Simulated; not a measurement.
# Se on Mo(110): change of the work function

Wanted: Δφ(θ) for Se/Mo(110), starting from the hollow site.

Main program and level: unnamed code; plane-wave DFT, PBE, built-in PAW.

Most raw output is cut from this account.

### Step 1. The structure

The cell holds 4 atoms: 4 Mo. Its edges and angles: a = 2.728 Å, b = 2.728 Å, c = 24.682 Å, α = 90.0°, β = 90.0°, γ = 70.5°. Vacuum lies along c.

### Step 2. The clean slab

The bare slab comes first, as the zero from which every change is counted. The two lowest layers are held at bulk places and the upper ones relax. The dipole correction removes the false field that a one-sided slab makes across the periodic vacuum, so each face gets a flat vacuum level of its own.

File input.yaml:

```yaml
crystal:
  lattice:
    - [2.2273863607, -1.575, 0.0]
    - [2.2273863607, 1.575, 0.0]
    - [0.0, 0.0, 24.6821590822]
  atoms:
    - { symbol: Mo, position: [0.0, 0.0, 0.3646358477] }
    - { symbol: Mo, position: [0.5, 0.5, 0.4548786159] }
    - { symbol: Mo, position: [0.0, 0.0, 0.5451213841] }
    - { symbol: Mo, position: [0.5, 0.5, 0.6353641523] }
kpoints:
  mp_grid: { grid: [12, 12, 1] }
hamiltonian:
  xc: pbe
scf:
  occupations: { method: fermi_dirac, width: 0.1 }
  convergence: { dr2_threshold: 1.0e-08 }
efield:
  axis: 3
  dipole_correction: true
  ramp_position: 0.97
  ramp_width: 0.06
relax:
  f_tol: 0.02
  max_steps: 60
  constraints: [{ sites: [0, 1] }]
output:
  write_potential: true
  write_density: true
  volumetric_format: npy
```

Command:

```bash
dft run input.yaml --threads 4 --pin off --max-ram 16384MiB --backend cpu --events-out ev --progress --plain --runs-dir out
```

The job ended after 25 s (4 threads of Arm Neoverse V1, shared host; peak memory 0.58 GiB; 97 s of CPU time).

Step by step:

| step | energy less that of the first step (eV) | largest force component (eV/Å) |
| --- | --- | --- |
| 1 | 0.0000 | 0.6071 |
| 2 | 0.0156 | 0.8030 |
| 3 | -0.0210 | 0.1718 |
| 4 | -0.0224 | 0.0062 |

Relaxation step 2 was tried and not accepted.

Forces are held to the 4 operations that the run works with; a distortion that breaks them can't arise in this run.

The atoms that moved most (Å):

| atom | dx | dy | dz | length |
| --- | --- | --- | --- | --- |
| Mo4 | 0.000 | 0.000 | -0.059 | 0.059 |
| Mo3 | 0.000 | 0.000 | 0.022 | 0.022 |

Final coordinates:

```xyz
4
Lattice="2.2274 -1.5750 0.0000 2.2274 1.5750 0.0000 0.0000 0.0000 24.6822" Properties=species:S:1:pos:R:3
Mo    0.0000    0.0000    9.0000
Mo    2.2274    0.0000   11.2274
Mo    0.0000    0.0000   13.4770
Mo    2.2274    0.0000   15.6232
```

This step gave:

- energy at zero smearing: -19821.6053 eV
- work function, upper face: 4.598 eV
- work function, lower face: 4.696 eV
- dipole along the normal: 0.003789 e·Å
- step between the vacuum levels: -0.09771 eV

Running mean over 2.227 Å of the planar mean; the ramp of the sawtooth is left out. Electron's electrostatic potential energy less the Fermi level against z:

| z (Å) | electron's electrostatic potential energy less the Fermi level (eV) |
| --- | --- |
| 3.5 | 4.70 |
| 4.0 | 4.69 |
| 4.5 | 4.69 |
| 5.0 | 4.68 |
| 5.5 | 4.65 |
| 6.0 | 4.55 |
| 6.5 | 4.23 |
| 7.0 | 3.21 |
| 7.5 | -0.134 |
| 8.0 | -5.98 |
| 8.5 | -10.8 |
| 9.0 | -12.4 |
| 9.5 | -12.6 |
| 10.0 | -12.7 |
| 10.5 | -12.8 |
| 11.0 | -12.9 |
| 11.5 | -12.9 |
| 12.0 | -12.7 |
| 12.5 | -12.7 |
| 13.0 | -12.8 |
| 13.5 | -13.0 |
| 14.0 | -13.4 |
| 14.5 | -13.7 |
| 15.0 | -13.3 |
| 15.5 | -12.7 |
| 16.0 | -11.5 |
| 16.5 | -7.48 |
| 17.0 | -1.49 |
| 17.5 | 2.59 |
| 18.0 | 3.99 |
| 18.5 | 4.41 |
| 19.0 | 4.54 |
| 19.5 | 4.58 |
| 20.0 | 4.59 |
| 20.5 | 4.60 |
| 21.0 | 4.60 |
| 21.5 | 4.60 |

The relaxation took 4 steps and lowered the energy by 0.022 eV; the largest force on the free atoms ends at 0.0062 eV/Å.

The work function of the upper face is 4.60 eV.

### Step 3. Adsorbate added, k-mesh 4×4×1, coverage 0.111 ML

System of this step: Se/Mo(110). The cell holds 37 atoms: 36 Mo and 1 Se. Cell: a = 8.184 Å, b = 8.184 Å, c = 27.004 Å, α = 90.0°, β = 90.0°, γ = 70.5°. Vacuum lies along c.

The clean slab as it ended is repeated in the plane and the adsorbate is set on one face; the cell's size fixes the coverage, and the k-mesh shrinks with it to keep the sampling density about even. Adsorbate and upper layers relax, since the dipole depends on the height.

File input.yaml:

```yaml
crystal:
  lattice:
    - [6.6821590821, -4.725, 0.0]
    - [6.6821590821, 4.725, 0.0]
    - [0.0, 0.0, 27.0044874923]
  atoms:
    - { symbol: Mo, position: [0.0, 0.0, 0.3332779414] }
    - { symbol: Mo, position: [0.1666666667, 0.1666666667, 0.4157600237] }
    - { symbol: Mo, position: [0.0, 0.0, 0.4990654282] }
    - { symbol: Mo, position: [0.1666666667, 0.1666666667, 0.5785393209] }
    - { symbol: Mo, position: [0.0, 0.3333333333, 0.3332779414] }
    - { symbol: Mo, position: [0.1666666667, 0.5, 0.4157600237] }
    - { symbol: Mo, position: [0.0, 0.3333333333, 0.4990654282] }
    - { symbol: Mo, position: [0.1666666667, 0.5, 0.5785393209] }
[... 25 atom lines left out ...]
    - { symbol: Mo, position: [0.8333333333, 0.8333333333, 0.4157600237] }
    - { symbol: Mo, position: [0.6666666667, 0.6666666667, 0.4990654282] }
    - { symbol: Mo, position: [0.8333333333, 0.8333333333, 0.5785393209] }
    - { symbol: Se, position: [0.28, 0.28, 0.6667220586] }
kpoints:
  mp_grid: { grid: [4, 4, 1] }
hamiltonian:
  xc: pbe
scf:
  occupations: { method: fermi_dirac, width: 0.1 }
  convergence: { dr2_threshold: 1.0e-08 }
efield:
  axis: 3
  dipole_correction: true
  ramp_position: 0.97
  ramp_width: 0.06
relax:
  f_tol: 0.02
  max_steps: 60
  constraints:
    - { sites: [0, 1, 4, 5, 8, 9, 12, 13, 16, 17, 20, 21, 24, 25, 28, 29, 32, 33] }
output:
  write_potential: true
  write_density: true
  volumetric_format: npy
```

Run time: 21 min. Hardware: 4 threads; peak memory 9.7 GiB.

The steps of the relaxation:

| step | energy less that of the first step (eV) | largest force component (eV/Å) |
| --- | --- | --- |
| 1 | 0.0000 | 2.9089 |
| 2 | -0.6421 | 1.6412 |
| 3 | -0.8244 | 0.3612 |
| 4 | -0.8911 | 0.3065 |
| 5 | -0.9294 | 0.1772 |
| 6 | -0.9456 | 0.1278 |
| 7 | -0.9495 | 0.0146 |

Forces are held to the 2 operations that the run works with; a distortion that breaks them can't arise in this run.

The atoms that moved most (Å):

| atom | dx | dy | dz | length |
| --- | --- | --- | --- | --- |
| Se37 | 0.705 | 0.000 | -0.458 | 0.841 |
| Mo4 | 0.021 | 0.000 | 0.082 | 0.084 |
| Mo20 | -0.021 | 0.000 | 0.081 | 0.084 |
| Mo16 | 0.001 | -0.078 | 0.004 | 0.078 |
| Mo8 | 0.001 | 0.078 | 0.004 | 0.078 |
| Mo27 | 0.000 | -0.026 | -0.043 | 0.051 |
| Mo11 | 0.000 | 0.026 | -0.043 | 0.051 |
| Mo36 | 0.000 | 0.000 | -0.043 | 0.043 |

Final coordinates:

```xyz
37
Lattice="6.6822 -4.7250 0.0000 6.6822 4.7250 0.0000 0.0000 0.0000 27.0045" Properties=species:S:1:pos:R:3
Mo    0.0000    0.0000    9.0000
Mo    2.2274    0.0000   11.2274
Mo    0.0212    0.0000   13.4852
Mo    2.2486    0.0000   15.7048
Mo    2.2274    1.5750    9.0000
Mo    4.4548    1.5750   11.2274
Mo    2.2381    1.5776   13.4919
Mo    4.4554    1.6532   15.6272
Mo    4.4548    3.1500    9.0000
Mo    6.6822    3.1500   11.2274
Mo    4.4549    3.1764   13.4335
Mo    6.7070    3.1565   15.6249
Mo    2.2274   -1.5750    9.0000
Mo    4.4548   -1.5750   11.2274
Mo    2.2381   -1.5776   13.4919
Mo    4.4554   -1.6532   15.6272
Mo    4.4548    0.0000    9.0000
Mo    6.6822    0.0000   11.2274
Mo    4.4548    0.0000   13.4700
Mo    6.6611    0.0000   15.7042
Mo    6.6822    1.5750    9.0000
Mo    8.9095    1.5750   11.2274
Mo    6.6716    1.5779   13.4923
Mo    8.8849    1.5690   15.6237
Mo    4.4548   -3.1500    9.0000
Mo    6.6822   -3.1500   11.2274
Mo    4.4549   -3.1764   13.4335
Mo    6.7070   -3.1565   15.6249
Mo    6.6822   -1.5750    9.0000
Mo    8.9095   -1.5750   11.2274
Mo    6.6716   -1.5779   13.4923
Mo    8.8849   -1.5690   15.6237
Mo    8.9095    0.0000    9.0000
Mo   11.1369    0.0000   11.2274
Mo    8.8884    0.0000   13.4853
Mo   11.1372    0.0000   15.5800
Se    4.4473    0.0000   17.5467
```

Numbers from this step:

| Quantity | Value |
| --- | --- |
| energy at zero smearing | -183866.4795 eV |
| work function, upper face | 4.629 eV |
| work function, lower face | 4.681 eV |
| dipole along the normal | 0.01802 e·Å |
| step between the vacuum levels | -0.05163 eV |

Running mean over 2.227 Å of the planar mean; the ramp of the sawtooth is left out. Table of electron's electrostatic potential energy less the Fermi level by z:

| z (Å) | electron's electrostatic potential energy less the Fermi level (eV) |
| --- | --- |
| 3.5 | 4.68 |
| 4.0 | 4.68 |
| 4.5 | 4.68 |
| 5.0 | 4.67 |
| 5.5 | 4.64 |
| 6.0 | 4.54 |
| 6.5 | 4.22 |
| 7.0 | 3.19 |
| 7.5 | -0.142 |
| 8.0 | -5.99 |
| 8.5 | -10.8 |
| 9.0 | -12.4 |
| 9.5 | -12.6 |
| 10.0 | -12.7 |
| 10.5 | -12.8 |
| 11.0 | -12.9 |
| 11.5 | -12.9 |
| 12.0 | -12.7 |
| 12.5 | -12.7 |
| 13.0 | -12.8 |
| 13.5 | -13.0 |
| 14.0 | -13.3 |
| 14.5 | -13.5 |
| 15.0 | -13.2 |
| 15.5 | -12.8 |
| 16.0 | -11.8 |
| 16.5 | -8.16 |
| 17.0 | -2.46 |
| 17.5 | 1.59 |
| 18.0 | 3.13 |
| 18.5 | 3.81 |
| 19.0 | 4.24 |
| 19.5 | 4.52 |
| 20.0 | 4.60 |
| 20.5 | 4.62 |
| 21.0 | 4.63 |
| 21.5 | 4.63 |
| 22.0 | 4.63 |
| 22.5 | 4.63 |
| 23.0 | 4.63 |
| 23.5 | 4.63 |

The relaxation took 7 steps and lowered the energy by 0.95 eV; the largest force on the free atoms ends at 0.015 eV/Å.

The covered face has 4.63 eV, +0.03 eV against the clean one; the bare back face has moved by -0.01 eV, a measure of how thin the slab is.

### Step 4. The covered slab, k-mesh 6×6×1, coverage 0.25 ML

System of this step: Se/Mo(110). The cell holds 17 atoms: 16 Mo and 1 Se. Its edges and angles: a = 5.456 Å, b = 5.456 Å, c = 27.004 Å, α = 90.0°, β = 90.0°, γ = 70.5°. Vacuum lies along c.

Another coverage, to see how the dipoles act on each other as their distance changes.

File input.yaml:

```yaml
crystal:
  lattice:
    - [4.4547727214, -3.15, 0.0]
    - [4.4547727214, 3.15, 0.0]
    - [0.0, 0.0, 27.0044874923]
  atoms:
    - { symbol: Mo, position: [0.0, 0.0, 0.3332779414] }
    - { symbol: Mo, position: [0.25, 0.25, 0.4157600237] }
    - { symbol: Mo, position: [0.0, 0.0, 0.4990654282] }
    - { symbol: Mo, position: [0.25, 0.25, 0.5785393209] }
    - { symbol: Mo, position: [0.0, 0.5, 0.3332779414] }
    - { symbol: Mo, position: [0.25, 0.75, 0.4157600237] }
    - { symbol: Mo, position: [0.0, 0.5, 0.4990654282] }
    - { symbol: Mo, position: [0.25, 0.75, 0.5785393209] }
    - { symbol: Mo, position: [0.5, 0.0, 0.3332779414] }
    - { symbol: Mo, position: [0.75, 0.25, 0.4157600237] }
    - { symbol: Mo, position: [0.5, 0.0, 0.4990654282] }
    - { symbol: Mo, position: [0.75, 0.25, 0.5785393209] }
    - { symbol: Mo, position: [0.5, 0.5, 0.3332779414] }
    - { symbol: Mo, position: [0.75, 0.75, 0.4157600237] }
    - { symbol: Mo, position: [0.5, 0.5, 0.4990654282] }
    - { symbol: Mo, position: [0.75, 0.75, 0.5785393209] }
    - { symbol: Se, position: [0.42, 0.42, 0.6667220586] }
kpoints:
  mp_grid: { grid: [6, 6, 1] }
hamiltonian:
  xc: pbe
scf:
  occupations: { method: fermi_dirac, width: 0.1 }
  convergence: { dr2_threshold: 1.0e-08 }
efield:
  axis: 3
  dipole_correction: true
  ramp_position: 0.97
  ramp_width: 0.06
relax:
  f_tol: 0.02
  max_steps: 60
  constraints: [{ sites: [0, 1, 4, 5, 8, 9, 12, 13] }]
output:
  dos: { projected: true, e_range: [-8, 4] }
  write_potential: true
  write_density: true
  volumetric_format: npy
  elf: true
```

Elapsed: 6.3 min, on 4 threads; peak memory 3.1 GiB.

The steps of the relaxation:

| step | energy less that of the first step (eV) | largest force component (eV/Å) |
| --- | --- | --- |
| 1 | 0.0000 | 3.0032 |
| 2 | -0.6400 | 1.7475 |
| 3 | -0.8802 | 0.4643 |
| 4 | -0.9502 | 0.3761 |
| 5 | -0.9998 | 0.1553 |
| 6 | -1.0133 | 0.0893 |
| 7 | -1.0161 | 0.0244 |
| 8 | -1.0162 | 0.0037 |

Forces are held to the 2 operations that the run works with; a distortion that breaks them can't arise in this run.

The atoms that moved most (Å):

| atom | dx | dy | dz | length |
| --- | --- | --- | --- | --- |
| Se17 | 0.711 | 0.000 | -0.472 | 0.854 |
| Mo8 | 0.000 | 0.080 | 0.009 | 0.080 |
| Mo12 | 0.000 | -0.080 | 0.009 | 0.080 |
| Mo3 | 0.000 | 0.000 | -0.066 | 0.066 |
| Mo4 | -0.010 | 0.000 | 0.059 | 0.060 |
| Mo16 | 0.010 | 0.000 | 0.059 | 0.059 |
| Mo7 | 0.000 | 0.000 | 0.029 | 0.029 |
| Mo11 | 0.000 | 0.000 | 0.029 | 0.029 |

The relaxed structure:

```xyz
17
Lattice="4.4548 -3.1500 0.0000 4.4548 3.1500 0.0000 0.0000 0.0000 27.0045" Properties=species:S:1:pos:R:3
Mo    0.0000    0.0000    9.0000
Mo    2.2274    0.0000   11.2274
Mo    0.0001    0.0000   13.4109
Mo    2.2174    0.0000   15.6818
Mo    2.2274    1.5750    9.0000
Mo    4.4548    1.5750   11.2274
Mo    2.2274    1.5750   13.5065
Mo    4.4549    1.6546   15.6325
Mo    2.2274   -1.5750    9.0000
Mo    4.4548   -1.5750   11.2274
Mo    2.2274   -1.5750   13.5065
Mo    4.4549   -1.6546   15.6325
Mo    4.4548    0.0000    9.0000
Mo    6.6822    0.0000   11.2274
Mo    4.4548    0.0000   13.4718
Mo    6.6923    0.0000   15.6817
Se    4.4532    0.0000   17.5324
```

This step gave:

```
energy at zero smearing   : -84758.5256 eV
work function, upper face : 4.638 eV
dipole along the normal   : 0.002703 e·Å
```

The density of states has structure finer than the step of the table below, so its rows give means over 0.25 eV, whole bins alone (the curve runs from -8 to 1.47 eV). Peaks (eV: height): -3.790: 26.5, -3.490: 27.5, -3.100: 28.0, -2.740: 40.8, -2.650: 26.1, -2.020: 31.9, 1.140: 29.2.

The density of states by energy, zero at the Fermi level; means over each step:

| energy (eV) | density of states (states/eV a cell) |
| --- | --- |
| -7.00 | 0 |
| -6.75 | 0.210 |
| -6.50 | 0.941 |
| -6.25 | 0.962 |
| -6.00 | 1.07 |
| -5.75 | 1.19 |
| -5.50 | 2.45 |
| -5.25 | 4.05 |
| -5.00 | 9.96 |
| -4.75 | 18.7 |
| -4.50 | 17.5 |
| -4.25 | 21.6 |
| -4.00 | 18.9 |
| -3.75 | 24.1 |
| -3.50 | 18.8 |
| -3.25 | 22.3 |
| -3.00 | 24.5 |
| -2.75 | 27.0 |
| -2.50 | 19.7 |
| -2.25 | 21.4 |
| -2.00 | 21.2 |
| -1.75 | 23.6 |
| -1.50 | 22.6 |
| -1.25 | 18.3 |
| -1.00 | 15.0 |
| -0.75 | 12.8 |
| -0.50 | 12.9 |
| -0.25 | 11.6 |
| 0.00 | 12.5 |
| 0.25 | 17.0 |
| 0.50 | 20.2 |
| 0.75 | 22.0 |
| 1.00 | 24.1 |
| 1.25 | 24.5 |

Projected DOS per atom over height of the atomic layer and energy from the Fermi level. Layers: Mo4 Mo4 Mo4 Mo4 Se from below.

Values in states/eV, 22 rows by 5 columns, each cell a mean:
```
1.39 1.52 1.44 1.52 0.28
1.39 1.33 1.37 1.40 0.24
1.45 0.97 0.93 1.20 0.24
1.09 0.56 0.52 0.90 0.20
1.20 0.48 0.43 0.82 0.17
1.14 0.54 0.54 1.03 0.30
1.79 0.84 0.80 1.34 0.44
1.58 1.17 1.28 1.40 0.55
1.34 1.17 1.29 1.29 0.74
1.52 1.39 1.25 1.30 0.88
1.16 1.75 1.81 1.13 1.16
0.96 1.19 1.22 1.27 1.06
1.29 1.50 1.16 1.02 1.41
0.60 1.49 1.46 1.03 1.75
0.40 1.20 1.41 0.87 1.22
0.12 0.35 0.40 0.35 0.48
0.05 0.14 0.15 0.08 0.09
0.03 0.10 0.10 0.03 0.02
0.02 0.08 0.08 0.02 0.02
0.00 0.00 0.00 0.00 0.00
0.00 0.00 0.00 0.00 0.00
0.00 0.00 0.00 0.00 0.00
```
Columns: height of the atomic layer (Å) from 9 to 17.5 (not evenly spaced); rows upwards: energy from the Fermi level (eV) from -7.96 to 1.45.

Valence density in the ca plane at fractional y = 0.500, with atoms of Mo and Se within 0.2 Å of it. It is the smooth field of the valence electrons, not physical close to the nuclei.

Ten steps, logarithmic in the rise over the least value, from '0' (0 e/Å³) to '9' (31 e/Å³), each cell a mean:
```
66642111111256653111110000000000000000000000
45421111111135532111110000000000000000000000
22211111111112221111110000000000000000000000
11111111111111111111111110000000000000000000
22211111111122211111111122110000000000000000
45431111111235531111111245310000000000000000
66642111111356652111112488621000000000000000
66642111111356653111112599731000000000000000
56531111111246642111112367421000000000000000
34321111111123321111111233210000000000000000
12111111111111111111111111100000000000000000
12111111111111111111111000000000000000000000
34321111111123321111110000000000000000000000
56531111111246642111110000000000000000000000
66642111111356653111110000000000000000000000
```
Columns run along c (16.0 Å, from fractional 0.32 to 0.91 of the cell), rows up along a (5.5 Å). Atoms in or near the plane, at fractional coordinates: Mo at (0.33, 0.00), Mo at (0.50, 0.00), Mo at (0.33, 0.50), Mo at (0.50, 0.50), Se at (0.65, 0.50).

ELF in the ca plane at fractional y = 0.500, with atoms of Mo and Se within 0.2 Å of it. It is the smooth field of the valence electrons, not physical close to the nuclei.

Ten even steps from '0' (0.00) to '9' (0.86), each cell a mean:
```
86763443443377774343344310000000000000000000
67633433343257752343333211000000000000000000
34334433344333323433333333321100000000000000
33334433345433334433334567664310000000000000
34324433344334323443335788887531000000000000
77733433343257752343247888999742000000000000
86763443443487773343357744899852000000000000
74763444443585584343357622799852100000000000
88853443343378862343247866899752000000000000
56423433344235532443236888998631000000000000
33334433345433334433334678876420000000000000
33334433345433334433333445543100000000000000
56533433344235532433333222110000000000000000
88853443343368873343343210000000000000000000
74763444443485584344444310000000000000000000
```
Columns run along c (16.0 Å, from fractional 0.32 to 0.91 of the cell), rows up along a (5.5 Å). Atoms in or near the plane, at fractional coordinates: Mo at (0.33, 0.00), Mo at (0.50, 0.00), Mo at (0.33, 0.50), Mo at (0.50, 0.50), Se at (0.65, 0.50).

Electrostatic potential energy in the ca plane at fractional y = 0.500, with atoms of Mo and Se within 0.2 Å of it. With pseudopotentials it is smooth inside the atoms' cores, unlike the true potential.

Values in eV, 8 rows by 16 columns, each cell a mean:
```
-54 -13   4   4 -33 -44   2   4   7   9   9   9   9   9   9   9
 -6   3   2   4  -1  -4   4   2   6   8   9   9   9   9   9   9
-16   0   2   4  -8 -11   4   3  -2  -5   7   9   9   9   9   9
-64 -18   4   3 -42 -51   2   4 -10  -9   4   9   9   9   9   9
-54 -13   4   3 -35 -42   3   4  -9 -11   5   9   9   9   9   9
 -6   3   2   4  -1  -3   4   2   2   1   8   9   9   9   9   9
-17   0   2   4  -7 -12   4   3   7   8   9   9   9   9   9   9
-64 -18   4   4 -40 -53   1   5   8   9   9   9   9   9   9   9
```
Columns run along c (16.0 Å, from fractional 0.32 to 0.91 of the cell; values clipped at the 3rd and 97th percentile), rows up along a (5.5 Å). Atoms in or near the plane, at fractional coordinates: Mo at (0.33, 0.00), Mo at (0.50, 0.00), Mo at (0.33, 0.50), Mo at (0.50, 0.50), Se at (0.65, 0.50).

The relaxation took 8 steps and lowered the energy by 1.0 eV; the largest force on the free atoms ends at 0.0037 eV/Å.

By hand: a sheet of dipoles makes a step −p/(ε₀A) in the electron's potential. With e/ε₀ = 180.95 V·Å, p = 0.002703 e·Å and A = 28.07 Å², that is −180.95 × (0.002703) / 28.07 = -0.017 eV, and the two vacuum levels of the run differ by -0.017 eV.

The covered face has 4.64 eV, +0.04 eV against the clean one; the bare back face has moved by -0.04 eV, a measure of how thin the slab is.

(Continued in part 2 of 2.)

[Logs are printed without paths, hosts, clocks, repeated set-up lines and the standing remarks that a program may print on its own settings, such as how far it seeks lower states.]

[Hosts, paths, dates, database ids (printed as entryN), source tags and the programs' standing remarks are cut or masked in the printed files.]

[Maps of the electrostatic potential energy from the program leave out the sawtooth potential of an applied field or a dipole correction, so their vacuum need not be flat; planar profiles and work functions include it.]

[The density of states shown here was stored with 400 of the rows of the run's finer table, so its peaks can read low, often by over a quarter, or be missed, and its means over a window can be off by a tenth or more.]
